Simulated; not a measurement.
# IF (built on the sites of a database entry of BrCl): following an unstable mode, part 2 of 2

Wanted: the energy along a soft mode of IF (built on the sites of a database entry of BrCl) and the structure at the end.

DFT PBEsol, scalar-relativistic, plane waves, norm-conserving pseudopotentials.

So far. Step 4 (The mode frozen in, largest atomic shift 0.22 Å): The run ends at a pressure of -0.48 GPa, with forces up to 0.11 eV/Å. Step 5 (Energy along the mode, all amplitudes (two of the runs …): The lowest of the steps tried is at 0.22 Å, 0.302 meV/atom below the parent; the bottom of the well need not coincide with a step.

The structure was built from a prototype and need not be the compound's stable phase.

### 6. Relaxation from the frozen mode

Starting from the lowest point found, all atoms and the cell are let go, so that strain and other modes of the same symmetry can join in.

input.yaml

```yaml
crystal:
  lattice:
    - [0.0, 3.9568068752, 0.0]
    - [0.0, 0.0, -7.5691200325]
    - [-7.8328440599, 0.0, 0.0]
  atoms:
    - { symbol: I, position: [0.999979557, 0.6249863048, -1.948e-07] }
    - { symbol: I, position: [0.499979557, 0.6249863048, 0.5000001948] }
    - { symbol: I, position: [2.0443e-05, 0.1249863048, 1.948e-07] }
    - { symbol: I, position: [0.500020443, 0.1249863048, 0.4999998052] }
    - { symbol: F, position: [0.7417688558, 0.3750136952, 0.0280868607] }
    - { symbol: F, position: [0.2417688558, 0.3750136952, 0.4719131393] }
    - { symbol: F, position: [0.2582311442, 0.8750136952, -0.0280868607] }
    - { symbol: F, position: [0.7582311442, 0.8750136952, 0.5280868607] }
kpoints:
  mp_grid: { grid: [8, 4, 4] }
hamiltonian:
  xc: pbesol
  pseudopotentials: { kind: nc }
scf:
  occupations: { method: fixed }
output:
  forces: true
  stress: true
  eigenvalues: true
relax:
  adjacent_minimum: "off"
  f_tol: 0.002
  max_steps: 120
  cell: { stress_tol: 0.03 }
```

Command:

```sh
$ dft run input.yaml --threads 8 --pin off --max-ram 14336MiB --backend cpu --events-out ev --progress --plain --runs-dir out
```

Numbers of over 12 decimals in the logs are rounded to 6 here.

Output:

```text
[...]
Crystal: 8 atoms, lattice volume = 234.590 Å³
Basis set: ecut = 1142.878222 eV, 20531 PW (Γ), exchange–correlation on 90×180×180 points (8 copies of the dense FFT grid, shifted against one another)
Bands: 36, of which v1, the nominal top of the filled ones, is band 28 counted from 1 (27 counted from 0)
Symmetry: 4 space group operations
[...]
k-points: 45 of 128 (time reversal used)
[...]
SCF iter   1: F=—  HF=-4082.629941 eV  |F-HF|=—  |Δ(HF+E_count)|=         —  Δρ=7.46e-2  dr2=1.08e1  ethr=3.10e-3  ⟨swp⟩=5.0  Hψ=6136  notcnv=0  defer=244
[...]
SCF iter   9: F=-4079.068491 eV  HF=-4079.068491 eV  |F-HF|=5.45e-8  |Δ(HF+E_count)|=   6.99e-7  Δρ=3.09e-6  dr2=3.84e-8  ethr=1.79e-10  ⟨swp⟩=14.3  Hψ=11368  notcnv=0
SCF 1 converged in 9 iterations: F = -4079.068491 eV  dr2 = 3.84e-8
relax step   1: F+E_penalty+E_count = -4079.06849105 eV  Δ(F+E_penalty+E_count) = +0.000e0 eV  max|allowed force component| = 1.091e-1 eV/Å  Δτ_max = 0.0000 Å  P = -0.475 GPa  Ω = 234.590 Å³  (9 SCF iters, dr2 threshold 1.00e-7 eV, accepted)
Crystal: 8 atoms, lattice volume = 232.821 Å³
Basis set: ecut = 1142.878222 eV, 20371 PW (Γ), exchange–correlation on 90×180×180 points (8 copies of the dense FFT grid, shifted against one another)
[...]
iter 1 solved again at ethr=4.46e-6 eV; its pass at ethr=3.10e-3 eV (dr2=2.50e-3 eV) is discarded
[...]
SCF iter   6: F=-4079.074277 eV  HF=-4079.074277 eV  |F-HF|=5.86e-8  |Δ(HF+E_count)|=   4.45e-7  Δρ=1.25e-5  dr2=3.06e-7  ethr=1.43e-9  ⟨swp⟩=12.3  Hψ=9861  notcnv=0
SCF 2 converged in 6 iterations: F = -4079.074277 eV  dr2 = 3.06e-7
relax step   2: F+E_penalty+E_count = -4079.07427741 eV  Δ(F+E_penalty+E_count) = -5.786e-3 eV  max|allowed force component| = 1.481e-2 eV/Å  Δτ_max = 0.0105 Å  P = -0.031 GPa  Ω = 232.821 Å³  energy of the carried Pulay correction = +1.536e-4 eV  (6 SCF iters, dr2 threshold 8.00e-7 eV, accepted)
Crystal: 8 atoms, lattice volume = 232.746 Å³
Basis set: ecut = 1142.878222 eV, 20363 PW (Γ), exchange–correlation on 90×180×180 points (8 copies of the dense FFT grid, shifted against one another)
[...]
SCF iter   7: F=-4079.075860 eV  HF=-4079.075860 eV  |F-HF|=1.59e-8  |Δ(HF+E_count)|=   2.31e-7  Δρ=1.75e-6  dr2=7.52e-9  ethr=2.45e-11  ⟨swp⟩=11.7  Hψ=11148  notcnv=0
SCF 3 converged in 7 iterations: F = -4079.075860 eV  dr2 = 7.52e-9
relax step   3: F+E_penalty+E_count = -4079.07585984 eV  Δ(F+E_penalty+E_count) = -1.582e-3 eV  max|allowed force component| = 1.841e-2 eV/Å  Δτ_max = 0.0234 Å  P = +0.019 GPa  Ω = 232.746 Å³  energy of the carried Pulay correction = +1.602e-4 eV  (7 SCF iters, dr2 threshold 1.37e-8 eV, accepted)
[...]
relax step   4: F+E_penalty+E_count = -4079.08846028 eV  Δ(F+E_penalty+E_count) = -1.260e-2 eV  max|allowed force component| = 2.635e-2 eV/Å  Δτ_max = 0.1952 Å  P = -0.216 GPa  Ω = 231.178 Å³  energy of the carried Pulay correction = +2.973e-4 eV  (9 SCF iters, dr2 threshold 2.12e-8 eV, accepted)
[...]
relax step   5: F+E_penalty+E_count = -4079.07799474 eV  Δ(F+E_penalty+E_count) = +1.047e-2 eV  max|allowed force component| = 1.548e-1 eV/Å  Δτ_max = 0.1951 Å  P = -0.752 GPa  Ω = 226.421 Å³  energy of the carried Pulay correction = +7.192e-4 eV  (8 SCF iters, dr2 threshold 5.83e-7 eV, rejected (line search))
[...]
relax step   6: F+E_penalty+E_count = -4079.09225134 eV  Δ(F+E_penalty+E_count) = -3.791e-3 eV  max|allowed force component| = 1.265e-2 eV/Å  Δτ_max = 0.0563 Å  P = +0.075 GPa  Ω = 227.005 Å³  energy of the carried Pulay correction = +6.669e-4 eV  (11 SCF iters, accepted)
[...]
relax step   7: F+E_penalty+E_count = -4079.09376988 eV  Δ(F+E_penalty+E_count) = -1.519e-3 eV  max|allowed force component| = 3.951e-3 eV/Å  Δτ_max = 0.0429 Å  P = +0.005 GPa  Ω = 226.860 Å³  energy of the carried Pulay correction = +6.799e-4 eV  (7 SCF iters, dr2 threshold 1.02e-7 eV, accepted)
[...]
relax step   8: F+E_penalty+E_count = -4079.09392160 eV  Δ(F+E_penalty+E_count) = -1.517e-4 eV  max|allowed force component| = 1.305e-3 eV/Å  Δτ_max = 0.0126 Å  P = +0.000 GPa  Ω = 226.636 Å³  energy of the carried Pulay correction = +7.000e-4 eV  (8 SCF iters, dr2 threshold 9.76e-10 eV, accepted)
[...]
relax step   9: F+E_penalty+E_count = -4079.09395985 eV  Δ(F+E_penalty+E_count) = -3.825e-5 eV  max|allowed force component| = 2.546e-4 eV/Å  Δτ_max = 0.0105 Å  P = +0.001 GPa  Ω = 226.567 Å³  energy of the carried Pulay correction = +7.061e-4 eV  (9 SCF iters, accepted)
[...]
SCF iter   1: F=—  HF=-4079.093450 eV  |F-HF|=—  |Δ(HF+E_count)|=         —  Δρ=2.00e-5  dr2=4.02e-8  ethr=2.82e-7  ⟨swp⟩=4.5  Hψ=11346  notcnv=0  defer=264
eigensolver tolerance schedule: the retry pair's looser diagonalisation over-reported the residual by 3924.83 of it (diagonalisation noise at 0.55 of the residual, at the tolerance the schedule requests for it); recorded, not acted on — ethr = c·dr2/N_el stays at c = 1.0e-1
[...]
SCF iter   2: F=—  HF=-4079.093394 eV  |F-HF|=—  |Δ(HF+E_count)|=   5.56e-5  Δρ=9.96e-6  dr2=9.71e-9  ethr=7.18e-11  ⟨swp⟩=3.1  Hψ=3289  notcnv=0  defer=264
[...]
SCF iter   5: F=-4079.093394 eV  HF=-4079.093394 eV  |F-HF|=9.09e-13  |Δ(HF+E_count)|=  1.71e-10  Δρ=1.17e-7  dr2=1.51e-11  ethr=1.00e-12  ⟨swp⟩=16.2  Hψ=12283  notcnv=0
SCF 10 converged in 5 iterations: F = -4079.093394 eV  dr2 = 1.51e-11
relax step  10: F+E_penalty+E_count = -4079.09339412 eV  Δ(F+E_penalty+E_count) = +5.657e-4 eV  max|allowed force component| = 2.032e-4 eV/Å  Δτ_max = 0.0000 Å  P = -0.003 GPa  Ω = 226.567 Å³  stress off target by 5.27e-3 GPa  SCF on the basis re-selected at this cell (its energy is not comparable with the rows above)  (5 SCF iters)
basis re-selected at this cell: Δ(F+E_penalty+E_count) = +5.657e-4 eV, ΔP = -0.004 GPa vs the last step (what re-selecting the basis moved, of the pressure what is left beyond the Pulay correction that the steps carried, after the strain that the cell walked since its last selection, with what the two solves' SCF thresholds leave and, on support functions, any second-order correction that the steps lacked; it is no m [...]
SCF converged after 5 iterations
Free energy (F): -4079.093394 eV
[...]
Internal energy: -4079.093394 eV  (E = F + TS)
E sigma→0 (E₀):  -4079.093394 eV
Fermi energy:    2.192204 eV
[...]
--- Forces (eV/Å), atoms counted from 1 ---
  atom   1  I     -0.00019828     0.00003834    -0.00015161
  atom   2  I      0.00019828     0.00003834    -0.00015161
  atom   3  I      0.00019828    -0.00003834    -0.00015161
  atom   4  I     -0.00019828    -0.00003834    -0.00015161
  atom   5  F      0.00020315    -0.00018659     0.00015162
  atom   6  F     -0.00020315    -0.00018659     0.00015162
  atom   7  F     -0.00020315     0.00018659     0.00015162
  atom   8  F      0.00020315     0.00018659     0.00015162
  max |Σ_I F_I| component: 2.33e-8 eV/Å
--- Stress (GPa, compression-positive) ---
       -0.004381       0.000000       0.000000
        0.000000       0.001383      -0.000000
        0.000000      -0.000000      -0.005268
  P = ⅓ Tr σ = -0.0028 GPa (-0.028 kbar)
--- Band table (eV; the first three rows and the last of 45) ---
  k-point 0: bands = [... 24 lower, 1.7582, 1.9256, 2.0615, 2.1922, 2.8871, 3.1068, 5.5612, 5.5789, ... 4 higher]
  k-point 1: bands = [... 24 lower, 1.4835, 1.7006, 2.0769, 2.1715, 2.8925, 3.0449, 5.5577, 5.5665, ... 4 higher]
  k-point 2: bands = [... 24 lower, 1.4016, 1.4016, 2.1227, 2.1227, 2.9410, 2.9410, 5.5554, 5.5554, ... 4 higher]
  k-point 44: bands = [... 24 lower, 1.4575, 1.4575, 1.4576, 1.4576, 4.0984, 4.0984, 4.0984, 4.0984, ... 4 higher]
--- Relaxed structure (9 steps of the walk, 8 accepted, 1 SCFs on fresh bases) ---
  F+E_penalty+E_count = -4079.09339412 eV   max|allowed force component| = 2.032e-4 eV/Å   (the final SCF, on the basis selected at the relaxed cell)
  cell:  # Å, volume = 226.5666 Å³
    - [0, 3.923689, -5.458149510638198e-18]
    - [0, 1.0441093059226813e-17, -7.444383]
    - [-7.756622, 0, 0]
  atoms:
    - { symbol: I, position: [0.999999, 0.624996, -9.359591542702816e-6] }
    - { symbol: I, position: [0.499999, 0.624996, 0.500009] }
    - { symbol: I, position: [1.4464397710952779e-6, 0.124996, 9.35959154270287e-6] }
    - { symbol: I, position: [0.500001, 0.124996, 0.499991] }
    - { symbol: F, position: [0.763189, 0.375004, 0.070720] }
    - { symbol: F, position: [0.263189, 0.375004, 0.429280] }
    - { symbol: F, position: [0.236811, 0.875004, -0.070720] }
    - { symbol: F, position: [0.736811, 0.875004, 0.570720] }
```

Run time: 3.7 min. Hardware: 8 threads of Arm Neoverse V2, shared host; peak memory 2.5 GiB.

The steps of the relaxation:

```tsv
step	energy less that of the first step (eV)	largest force component (eV/Å)	pressure (GPa)	volume (Å³)
1	0.0000	0.1091	-0.48	234.59
2	-0.0058	0.0148	-0.03	232.82
3	-0.0074	0.0184	0.02	232.75
4	-0.0200	0.0263	-0.22	231.18
5	-0.0095	0.1548	-0.75	226.42
6	-0.0238	0.0126	0.08	227.01
7	-0.0253	0.0040	0.01	226.86
8	-0.0254	0.0013	0.00	226.64
9	-0.0255	0.0003	0.00	226.57
10*	-0.0249	0.0002	0.00	226.57
```

Relaxation steps marked * repeat the geometry before them on a plane-wave basis chosen anew for their cell, so energy and pressure can jump there. Relaxation step 5 was tried and not accepted.

The run keeps the 4 symmetry operations that it works with, so distortions that break them were not tested.

```tsv
conventional cell, symmetrised	before	after	change
a (Å)	3.957	3.924	-0.8 %
b (Å)	7.569	7.444	-1.6 %
c (Å)	7.833	7.757	-1.0 %
volume (Å³/atom)	29.32	28.32	-3.4 %
```

The atoms that moved most (Å, as changes of fractional coordinates times the final cell):

```tsv
atom	dx	dy	dz	length
F5	-0.331	0.084	0.000	0.341
F6	0.331	0.084	0.000	0.341
F7	0.331	-0.084	0.000	0.341
F8	-0.331	-0.084	0.000	0.341
```

Numbers from this step:

```
pressure          : -0.002755 GPa
gap on the k-mesh : 0.3476 eV
volume per atom   : 28.32 Å³
```

The distorted start has space group Pnma; the relaxation ends in Pnma.

### 7. The new phase in its own primitive cell

The relaxed structure is symmetrised, reduced to its primitive cell and relaxed tightly, as its phonons need.

input.yaml, the sections that differ from step 6:

```yaml
crystal:
  lattice:
    - [3.9236887249, 0.0, 0.0]
    - [0.0, 7.4443829376, 0.0]
    - [0.0, 0.0, 7.7566220331]
  atoms:
    - { symbol: I, position: [0.5, 0.5, 0.5] }
    - { symbol: I, position: [0.0, 0.5, 0.0] }
    - { symbol: I, position: [0.5, 0.0, 0.5] }
    - { symbol: I, position: [0.0, 0.0, 0.0] }
    - { symbol: F, position: [0.2631904751, 0.25, 0.5707289789] }
    - { symbol: F, position: [0.7631904751, 0.25, 0.9292710211] }
    - { symbol: F, position: [0.7368095249, 0.75, 0.4292710211] }
    - { symbol: F, position: [0.2368095249, 0.75, 0.0707289789] }
relax:
  adjacent_minimum: "off"
  f_tol: 0.001
  max_steps: 60
  cell: { stress_tol: 0.01 }
# kpoints, hamiltonian, scf, output: as in step 6
```

Output:

```text
[...]
Crystal: 8 atoms, lattice volume = 226.567 Å³
Basis set: ecut = 1142.878222 eV, 19923 PW (Γ), exchange–correlation on 90×180×180 points (8 copies of the dense FFT grid, shifted against one another)
Bands: 36, of which v1, the nominal top of the filled ones, is band 28 counted from 1 (27 counted from 0)
Symmetry: 8 space group operations
[...]
k-points: 45 of 128
[...]
- [0.0, 7.4443829376, 0.0]
    - [0.0, 0.0, 7.7566220331]
  atoms:
    - { symbol: I, position: [0.500000, 0.5, 0.5] }
    - { symbol: I, position: [0.0, 0.5, 0.0] }
    - { symbol: I, position: [0.500000, 0.0, 0.5] }
    - { symbol: I, position: [0.0, 0.0, 0.0] }
    - { symbol: F, position: [0.263190, 0.25, 0.570729] }
    - { symbol: F, position: [0.763190, 0.25, 0.9292710211] }
    - { symbol: F, position: [0.736810, 0.75, 0.4292710211] }
    - { symbol: F, position: [0.236810, 0.75, 0.0707289789] }
[key lines of the parts left out:]
SCF converged after 7 iterations
Free energy (F): -4079.093394 eV
Fermi energy:    2.192195 eV
P = ⅓ Tr σ = -0.0035 GPa (-0.035 kbar)
```

Run time: 34 s. Hardware: 8 threads; peak memory 2.8 GiB; 4.5 min of CPU time.

Little changed from the start: no atom moved by 0.005 Å and no cell edge by 0.1 %.

This step gave:

```yaml
pressure: -0.003462 GPa
gap_on_the_k_mesh: 0.3475 eV
direct_gap_on_mesh: 0.6948 eV
```

The largest force component left is 0.30 meV/Å and the pressure is -0.003 GPa, within the tolerances set. The cell now holds 28.32 Å³/atom.

### 8. What came out

| Quantity | Value |
| --- | --- |
| unstable mode of the parent | q = (-0.5, -0.5, 0), 35i cm⁻¹ |
| depth at the lowest point sampled | 0.302 meV/atom |
| largest atomic shift at that point | 0.22 Å |
| space group reached (within 0.01 Å) | Pnma |
| energy gained over the parent (first relaxation, on the mesh of the frozen mode) | 3.41 meV/atom |
| volume per atom, phase reached | 28.3 Å³ |
| gap on the k-mesh, phase reached | 0.348 eV |

In words: Along this mode the structure falls into Pnma, 3.41 meV/atom below the parent. At the parent's cell the well is 0.302 meV/atom deep on the steps tried, with its lowest point at a shift of 0.22 Å. Relaxing atoms and cell changes the gain by +3.11 meV/atom against the lowest step (energies at zero smearing). Most of the total comes from this relaxation. The modes of the phase reached were not computed on this path. How so shallow a well moves with the k mesh was not tested. Of the 2 patterns followed to their end from this parent, this one ends 4.19 meV/atom above the lowest, Cmcm. Each path keeps the symmetry of its pattern, so a lower phase may lie along a pattern not tried. The q mesh is too sparse to interpolate, so only the solved wavevectors are given. Molecules or layers are held here by dispersion, which a functional without a dispersion term lacks, so the volume and the soft modes are poorly fixed (LDA binds such crystals far too tightly, GGAs too loosely). The relaxed cell left the space group of the starting entry, even within 0.1 Å, so it may not be the phase that the entry, or a measurement on it, describes. The program warns that the interpolation holds no quadrupole term, so branches close to Γ can be off in this crystal. Spin-orbit coupling is left out, which can matter for the heavy elements here. The starting cell was built on a prototype and not taken from a measurement, so the phase need not exist.

[Logs are printed without paths, hosts, clocks, repeated set-up lines and the standing remarks that a program may print on its own settings, such as how far it seeks lower states.]

[Hosts, paths, dates, database ids (printed as entryN), source tags and the programs' standing remarks are cut or masked in the printed files.]
